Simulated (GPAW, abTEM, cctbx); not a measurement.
## RbCaH3: the scripts behind a bonding study

Short scripts, each with its output. The structure was built from the perovskite structure type, with a starting volume within about 10 % of a database entry's, and then relaxed; it need not be the stable form.

## 1. Relax the structure

```text
cell
1.0
     4.741916828    0.000000000    0.000000000
     0.000000000    4.741916828    0.000000000
     0.000000000    0.000000000    4.741916828
Rb Ca H
1 1 3
Direct
0.000000000 0.000000000 0.000000000
0.500000000 0.500000000 0.500000000
0.000000000 0.500000000 0.500000000
0.500000000 0.000000000 0.500000000
0.500000000 0.500000000 0.000000000
```

```python
from ase.constraints import FixSymmetry
from ase.filters import FrechetCellFilter
from ase.io import read, write
from ase.optimize import BFGS
from ase.parallel import parprint
from gpaw import GPAW, PW, FermiDirac

atoms = read("start.vasp")
atoms.set_constraint(FixSymmetry(atoms))
atoms.calc = GPAW(mode=PW(670), xc="PBE", kpts={"size": (4, 4, 4), "gamma": True},
                 occupations=FermiDirac(0.1), maxiter=120, symmetry={"tolerance": 1e-5}, txt="relax.txt")
BFGS(FrechetCellFilter(atoms), maxstep=0.15).run(fmax=0.03, steps=40)
parprint("cell  %.4f %.4f %.4f  %.2f %.2f %.2f" % tuple(atoms.cell.cellpar()))
parprint("volume %.3f A^3, largest force %.3f eV/A, largest stress %.2f GPa" % (atoms.get_volume(), abs(atoms.get_forces()).max(), 160.218 * abs(atoms.get_stress()).max()))
atoms.set_constraint()
write("relaxed.vasp", atoms, direct=True)
```

```console
$ OMP_NUM_THREADS=1 mpirun -n 4 gpaw python run.py > gpaw.log
```

```text
      Step        Energy          fmax
BFGS:    0      -14.904084        0.327586
BFGS:    1      -14.908487        0.321430
BFGS:    2      -15.001439        0.099977
BFGS:    3      -15.009008        0.012097
cell  4.5356 4.5356 4.5356  90.00 90.00 90.00
volume 93.306 A^3, largest force 0.000 eV/A, largest stress 0.10 GPa
```

Time: 50 s on 4 cores of Arm Neoverse V1 (shared host), peak memory 0.76 GiB.

## 2. Build the all-electron density and subtract free atoms

```text
cell
1.0
     4.535619970    0.000000000    0.000000000
     0.000000000    4.535619970    0.000000000
     0.000000000    0.000000000    4.535619970
Rb Ca H
1 1 3
Direct
0.000000000 0.000000000 0.000000000
0.500000000 0.500000000 0.500000000
0.000000000 0.500000000 0.500000000
0.500000000 0.000000000 0.500000000
0.500000000 0.500000000 0.000000000
```

```python
import numpy as np
from ase.io import read
from ase.units import Bohr
from gpaw import GPAW, PW, FermiDirac
from gpaw.calculator import GPAW as OldGPAW
from gpaw.mpi import serial_comm, world
from scipy.special import erfc
from scipy.spatial import cKDTree

atoms = read("cell.vasp")
atoms.calc = GPAW(mode=PW(550), xc="PBE", kpts={"size": (5, 5, 5), "gamma": True},
                 occupations=FermiDirac(0.1), maxiter=120, symmetry={"tolerance": 1e-5}, txt="scf.txt")
atoms.get_potential_energy()
rho = atoms.calc.get_all_electron_density(gridrefinement=2)
moments = atoms.get_magnetic_moments() if atoms.calc.get_number_of_spins() == 2 else np.zeros(len(atoms))
total = atoms.get_magnetic_moment() if moments.any() else 0.0
if world.rank == 0:
    free = OldGPAW(mode=PW(550), xc="PBE", txt=None, communicator=serial_comm)
    neutral = atoms.copy()
    neutral.set_initial_magnetic_moments(None)
    free.initialize(neutral)
    free.set_positions(neutral)
    drho = rho - free.get_all_electron_density(gridrefinement=2)
    # GPAW starts from confined atoms: exchange their smooth part for that of the datasets' free atoms
    h = np.stack(np.meshgrid(*[np.fft.fftfreq(n, 1 / n) for n in drho.shape], indexing="ij"), -1)
    gabs = np.linalg.norm(h @ atoms.cell.reciprocal(), axis=-1)
    tails = np.fft.fftn(free.get_pseudo_density(gridrefinement=2))
    g, form, v0 = np.linspace(0, gabs.max(), 1500), {}, 0
    for e in set(atoms.symbols):
        idx = atoms.symbols.search(e)
        d = free.setups[idx[0]].data
        r, w = d.rgd.r_g * Bohr, d.rgd.r_g**2 * d.rgd.dr_g
        j0 = np.sinc(2 * g[:, None] * r)
        smooth = sum(f * p**2 for f, p in zip(d.f_j, d.phit_jg)) + np.sqrt(4 * np.pi) * d.nct_g
        full = sum(f * p**2 for f, p in zip(d.f_j, d.phi_jg)) + np.sqrt(4 * np.pi) * d.nc_g
        phase = sum(np.exp(-2j * np.pi * h @ s) for s in atoms.get_scaled_positions()[idx])
        tails -= np.interp(gabs, g, j0 @ (smooth * w)) * phase * drho.size / atoms.get_volume()
        form[e] = j0 @ (full * w)
        v0 += 2 * np.pi / 3 * 14.3996 * (full * w * r**2).sum() * len(idx)  # V A^3
    tails *= 0.5 * erfc((gabs - 1.8) / 0.25)  # the tails differ at long wavelengths alone
    drho += np.fft.ifftn(tails).real  # crystal minus superposed spherical free atoms
    np.save("drho.npy", drho)
    dv = atoms.get_volume() / drho.size
    print("grid", drho.shape, " electrons %.3f" % (rho.sum() * dv), " moved by bonding %.3f e" % (abs(drho).sum() * dv / 2))
    pts = np.indices(drho.shape).reshape(3, -1).T / drho.shape @ atoms.cell
    shifts = (np.indices((3, 3, 3)).reshape(3, -1).T - 1) @ atoms.cell
    images = (atoms.positions[None] + shifts[:, None]).reshape(-1, 3)
    dist, idx = cKDTree(images).query(pts, k=4)
    out = drho.ravel()[dist[:, 0] > 0.5]
    print("deformation density beyond 0.5 A of the nuclei: max %.3f, min %.3f e/A^3" % (out.max(), out.min()))
    tie = dist < dist[:, :1] + 1e-4
    q = -np.bincount((idx % len(atoms))[tie], (drho.ravel()[:, None] / tie.sum(1, keepdims=True) * tie)[tie], len(atoms)) * dv
    print("atom        x       y       z   Voronoi charge  moment")
    for a, s, c, m in zip(atoms, atoms.get_scaled_positions(), q, moments):
        print("%-2s%-3d %7.4f %7.4f %7.4f %10.3f %10.2f" % (a.symbol, a.index + 1, *s, c, m))
    np.savez("free.npz", g=g, **form)
    print("mean inner potential of superposed free atoms %.3f V" % (v0 / atoms.get_volume()))
    print("total magnetic moment %.3f muB" % total)
```

```console
$ OMP_NUM_THREADS=1 mpirun -n 4 gpaw python run.py > gpaw.log
```

```text
grid (50, 50, 50)  electrons 60.000  moved by bonding 1.025 e
deformation density beyond 0.5 A of the nuclei: max 0.130, min -0.037 e/A^3
atom        x       y       z   Voronoi charge  moment
Rb1    0.0000  0.0000  0.0000      0.299       0.00
Ca2    0.5000  0.5000  0.5000      0.122       0.00
H 3    0.0000  0.5000  0.5000     -0.141       0.00
H 4    0.5000  0.0000  0.5000     -0.141       0.00
H 5    0.5000  0.5000  0.0000     -0.141       0.00
mean inner potential of superposed free atoms 11.510 V
total magnetic moment 0.000 muB
```

Time: 13 s.

## 3. Fourier-transform the difference

```python
from cctbx import adptbx, crystal, miller, xray
from cctbx.eltbx import tiny_pse
import numpy as np

cs = crystal.symmetry(unit_cell=(4.5356, 4.5356, 4.5356, 90, 90, 90), space_group_symbol='Hall: -P 4 2 3')  # Pm-3m
atoms = [  # label, site, U (iso, or U11 U22 U33 U12 U13 U23 in A^2), occupancy
    ("Rb1", (0, 0, 0), 0.0000, 1),
    ("Ca1", (0.5, 0.5, 0.5), 0.0000, 1),
    ("H1", (0, 0.5, 0.5), 0.0000, 1),
]
xs = xray.structure(crystal_symmetry=cs)
for label, site, u, occ in atoms:
    u = adptbx.u_cif_as_u_star(cs.unit_cell(), u) if isinstance(u, tuple) else u
    xs.add_scatterer(xray.scatterer(label, site=site, u=u, occupancy=occ))
xs.scattering_type_registry(table="wk1995")
drho = np.load("drho.npy")
T = np.array([[1, 0, 0], [0, 1, 0], [0, 0, 1]])  # conventional axes in terms of the primitive ones
dF = np.fft.ifftn(drho) * 93.30609  # electrons a conventional cell, indexed by primitive hkl
ms = miller.build_set(cs, anomalous_flag=False, d_min=0.9).sort("resolution")
iam = ms.structure_factors_from_scatterers(xs, algorithm="direct").f_calc()
p1 = xs.expand_to_p1()
z = np.array([tiny_pse.table(sc.scattering_type).atomic_number() for sc in p1.scatterers()])
x = np.array(p1.sites_frac())
free = np.load("free.npz")
print("static structure factors of the conventional cell: F in electrons, V (Mott-Bethe) in volts")
print("   h  k  l      d  |F| table  |F| free   |F| DFT   change   |V| free  |V| DFT  change %")
for h, d, table in list(zip(ms.indices(), ms.d_spacings().data(), iam.data()))[:16]:
    df = dF[tuple(np.rint(np.linalg.solve(T, h)).astype(int))]
    phase = np.exp(2j * np.pi * x @ h)
    f = sum(np.interp(1 / d, free["g"], free[sc.scattering_type]) * p for sc, p in zip(p1.scatterers(), phase))
    fz = (z * phase).sum()
    c = 14.3996 * d * d / (np.pi * cs.unit_cell().volume())
    v0, v1 = abs(fz - f) * c, abs(fz - f - df) * c
    print("%4d%3d%3d %7.4f %9.3f %9.3f %9.3f %8.3f %9.3f %8.3f %8s" % (h + (d, abs(table), abs(f), abs(f + df), abs(f + df) - abs(f), v0, v1, "%.1f" % (100 * (v1 / v0 - 1)) if v0 > 0.02 else "-")))
```

```console
$ python run.py
```

```text
static structure factors of the conventional cell: F in electrons, V (Mott-Bethe) in volts
   h  k  l      d  |F| table  |F| free   |F| DFT   change   |V| free  |V| DFT  change %
   0  1  0  4.5356    15.655    15.715    15.343   -0.372     0.288    0.664    130.6
   0  1  1  3.2072    46.265    46.400    46.197   -0.203     4.851    4.953      2.1
   1  1  1  2.6186    17.012    16.626    17.337    0.711     1.136    0.897    -21.1
   0  2  0  2.2678    43.716    43.337    44.084    0.748     4.210    4.021     -4.5
   0  2  1  2.0284    13.796    13.927    13.705   -0.222     0.419    0.464     10.7
   1  2  1  1.8517    38.373    38.503    38.406   -0.097     2.947    2.963      0.6
   0  2  2  1.6036    37.087    36.793    37.024    0.232     2.932    2.902     -1.0
   1  2  2  1.5119    12.790    12.873    12.834   -0.039     0.351    0.355      1.2
   0  3  0  1.5119    12.790    12.873    12.714   -0.158     0.351    0.369      5.1
   0  3  1  1.4343    33.847    33.945    33.918   -0.027     2.229    2.232      0.1
   1  3  1  1.3675    13.346    13.081    13.224    0.142     0.636    0.623     -2.1
   2  2  2  1.3093    33.039    32.822    32.907    0.086     2.289    2.282     -0.3
   0  3  2  1.2579    12.127    12.166    12.125   -0.041     0.298    0.301      1.1
   1  3  2  1.2122    30.857    30.921    30.855   -0.066     1.810    1.815      0.3
   0  4  0  1.1339    30.277    30.108    30.202    0.093     1.888    1.882     -0.3
   2  3  2  1.1000    11.535    11.548    11.549    0.001     0.265    0.265     -0.0
```

Time: 0.39 s on 1 core of Arm Neoverse V1 (shared host), peak memory 0.08 GiB.

## 4. Propagate a plane wave with and without the bonding term

```python
import abtem
import numpy as np
from ase.build import make_supercell
from ase.io import read

abtem.config.set({"dask.lazy": False, "fft": "fftw", "diagnostics.progress_bar": False})
M = [[0, -1, 0], [1, 0, 0], [0, 0, 1]]  # rows: x, y and beam direction in the primitive cell's axes
unit = make_supercell(read("cell.vasp"), M)
unit.set_cell(list(unit.cell.lengths()) + [90, 90, 90], scale_atoms=True)
unit.positions[:, 2] += 0.5670  # keeps atomic planes off the slice boundaries
unit.wrap()
slab = unit * (1, 1, 132)
print(slab.get_chemical_formula(), "| box %.2f x %.2f x %.2f A" % tuple(slab.cell.lengths()))

# change of the potential by bonding, from the DFT deformation density (Poisson's equation term by term)
drho = np.load("drho.npy")
prim = read("cell.vasp")
h = np.stack(np.meshgrid(*[np.fft.fftfreq(n, 1 / n) for n in drho.shape], indexing="ij"), -1).reshape(-1, 3).astype(int)
g2 = ((h @ prim.cell.reciprocal()) ** 2).sum(1)
keep = (g2 > 0) & (g2 < 2.5**2)
shape = (130, 130, 28)
vg = np.zeros(shape, complex)
hm = h[keep] @ np.array(M).T
move = np.exp(-2j * np.pi * hm[:, 2] * (0.5670 / unit.cell[2, 2] - 0.5 / shape[2]))  # the same shift, sampled at mid-points
vg[tuple(hm.T % np.array(shape)[:, None])] = -14.3996 / np.pi * (np.fft.fftn(drho).ravel() / drho.size)[keep] / g2[keep] * move
dV = np.fft.ifftn(vg).real * vg.size
dV = dV.reshape(130, 130, 4, 7).mean(3) * unit.cell[2, 2] / 4  # V A, projected in each slice
dV = np.tile(dV.transpose(2, 0, 1), (132, 1, 1))


def build(atoms):
    p = abtem.Potential(atoms, gpts=(130, 130), slice_thickness=[slab.cell[2, 2] / 528] * 528,
                        parametrization="lobato", projection="infinite", exit_planes=44).build()
    p.array[:] += BONDING * dV
    return p


def potentials():
    yield build(slab)  # atoms at rest


for label, BONDING in (("IAM", 0.0), ("DFT", 1.0)):
    print("=====", label)
    potential = build(slab)
    print("grid", potential.gpts, "slices", potential.num_slices)
    thickness = potential.exit_thicknesses
    wave = abtem.PlaneWave(energy=200000)
    dp = np.mean([wave.multislice(p).diffraction_patterns(max_angle="valid").array for p in potentials()], axis=0)
    hkl = [(0, 0, 0), (1, 0, 0), (1, 1, 0), (2, 0, 0), (2, 1, 0), (2, 2, 0), (3, 0, 0)]
    nx, ny = dp.shape[-2:]
    print("intensity of each beam, fraction of the incident wave")
    print("  t (A)" + "".join("%9s" % " ".join(map(str, h)) for h in hkl) + "  diffuse    total")
    grid = np.zeros((nx, ny), bool)
    grid[nx // 2 % 1::1, ny // 2 % 1::1] = True
    for t, a in list(zip(thickness, dp))[1:]:
        idx = [np.rint(np.array(M) @ np.linalg.solve([[1, 0, 0], [0, 1, 0], [0, 0, 1]], h)).astype(int) for h in hkl]
        print("%7.1f" % t + "".join("%9.5f" % a[nx // 2 + i[0] * 1, ny // 2 + i[1] * 1] for i in idx) + "%9.4f%9.4f" % (a[~grid].sum(), a.sum()))
```

```console
$ python run.py
```

```text
H396Ca132Rb132 | box 4.54 x 4.54 x 598.70 A
===== IAM
grid (130, 130) slices 528
intensity of each beam, fraction of the incident wave
  t (A)    0 0 0    1 0 0    1 1 0    2 0 0    2 1 0    2 2 0    3 0 0  diffuse    total
   49.9  0.71953  0.00121  0.02007  0.01404  0.00056  0.00715  0.00036   0.0000   0.9968
   99.8  0.68282  0.00934  0.01987  0.01025  0.00334  0.00391  0.00115   0.0000   0.9898
  149.7  0.77421  0.00964  0.01112  0.00403  0.00252  0.00166  0.00154   0.0000   0.9871
  199.6  0.84243  0.00208  0.00582  0.00120  0.00248  0.00077  0.00124   0.0000   0.9844
  249.5  0.73770  0.00548  0.01829  0.00677  0.00144  0.00303  0.00066   0.0000   0.9831
  299.4  0.59688  0.00535  0.03461  0.01055  0.00040  0.00629  0.00008   0.0000   0.9780
  349.2  0.81742  0.00308  0.00778  0.00193  0.00035  0.00098  0.00023   0.0000   0.9745
  399.1  0.80621  0.00009  0.01012  0.00127  0.00105  0.00092  0.00066   0.0000   0.9728
  449.0  0.64100  0.00656  0.02375  0.00753  0.00132  0.00382  0.00051   0.0000   0.9699
  498.9  0.63535  0.01015  0.01683  0.00848  0.00153  0.00360  0.00062   0.0000   0.9662
  548.8  0.76566  0.00185  0.00355  0.00292  0.00173  0.00164  0.00097   0.0000   0.9615
  598.7  0.77200  0.00256  0.00486  0.00215  0.00102  0.00123  0.00064   0.0000   0.9605
===== DFT
grid (130, 130) slices 528
intensity of each beam, fraction of the incident wave
  t (A)    0 0 0    1 0 0    1 1 0    2 0 0    2 1 0    2 2 0    3 0 0  diffuse    total
   49.9  0.72420  0.00093  0.01991  0.01330  0.00084  0.00685  0.00056   0.0000   0.9968
   99.8  0.67948  0.01111  0.01780  0.01128  0.00398  0.00362  0.00135   0.0000   0.9899
  149.7  0.73116  0.01513  0.01241  0.00759  0.00177  0.00237  0.00126   0.0000   0.9869
  199.6  0.84772  0.00069  0.00328  0.00161  0.00291  0.00080  0.00134   0.0000   0.9837
  249.5  0.76140  0.00444  0.01454  0.00720  0.00128  0.00264  0.00058   0.0000   0.9826
  299.4  0.57183  0.01093  0.02701  0.01348  0.00039  0.00750  0.00024   0.0000   0.9777
  349.2  0.73473  0.01634  0.00662  0.00424  0.00026  0.00195  0.00021   0.0000   0.9741
  399.1  0.78370  0.00255  0.00314  0.00136  0.00323  0.00067  0.00184   0.0000   0.9711
  449.0  0.68685  0.00894  0.01094  0.00586  0.00281  0.00242  0.00109   0.0000   0.9676
  498.9  0.56291  0.02254  0.01526  0.01273  0.00012  0.00469  0.00006   0.0000   0.9638
  548.8  0.64536  0.01101  0.00550  0.00753  0.00186  0.00362  0.00095   0.0000   0.9574
  598.7  0.76000  0.00231  0.00014  0.00103  0.00209  0.00060  0.00145   0.0000   0.9555
```

Time: 15 s.

[Outputs are excerpts: Python notices, other lines and further rows are left out; steps that failed or that the build refused (PBEsol, TPSS) are not shown.]

[Logs are printed without paths, hosts, clocks, repeated set-up lines and the standing remarks that a program may print on its own settings, such as how far it seeks lower states.]
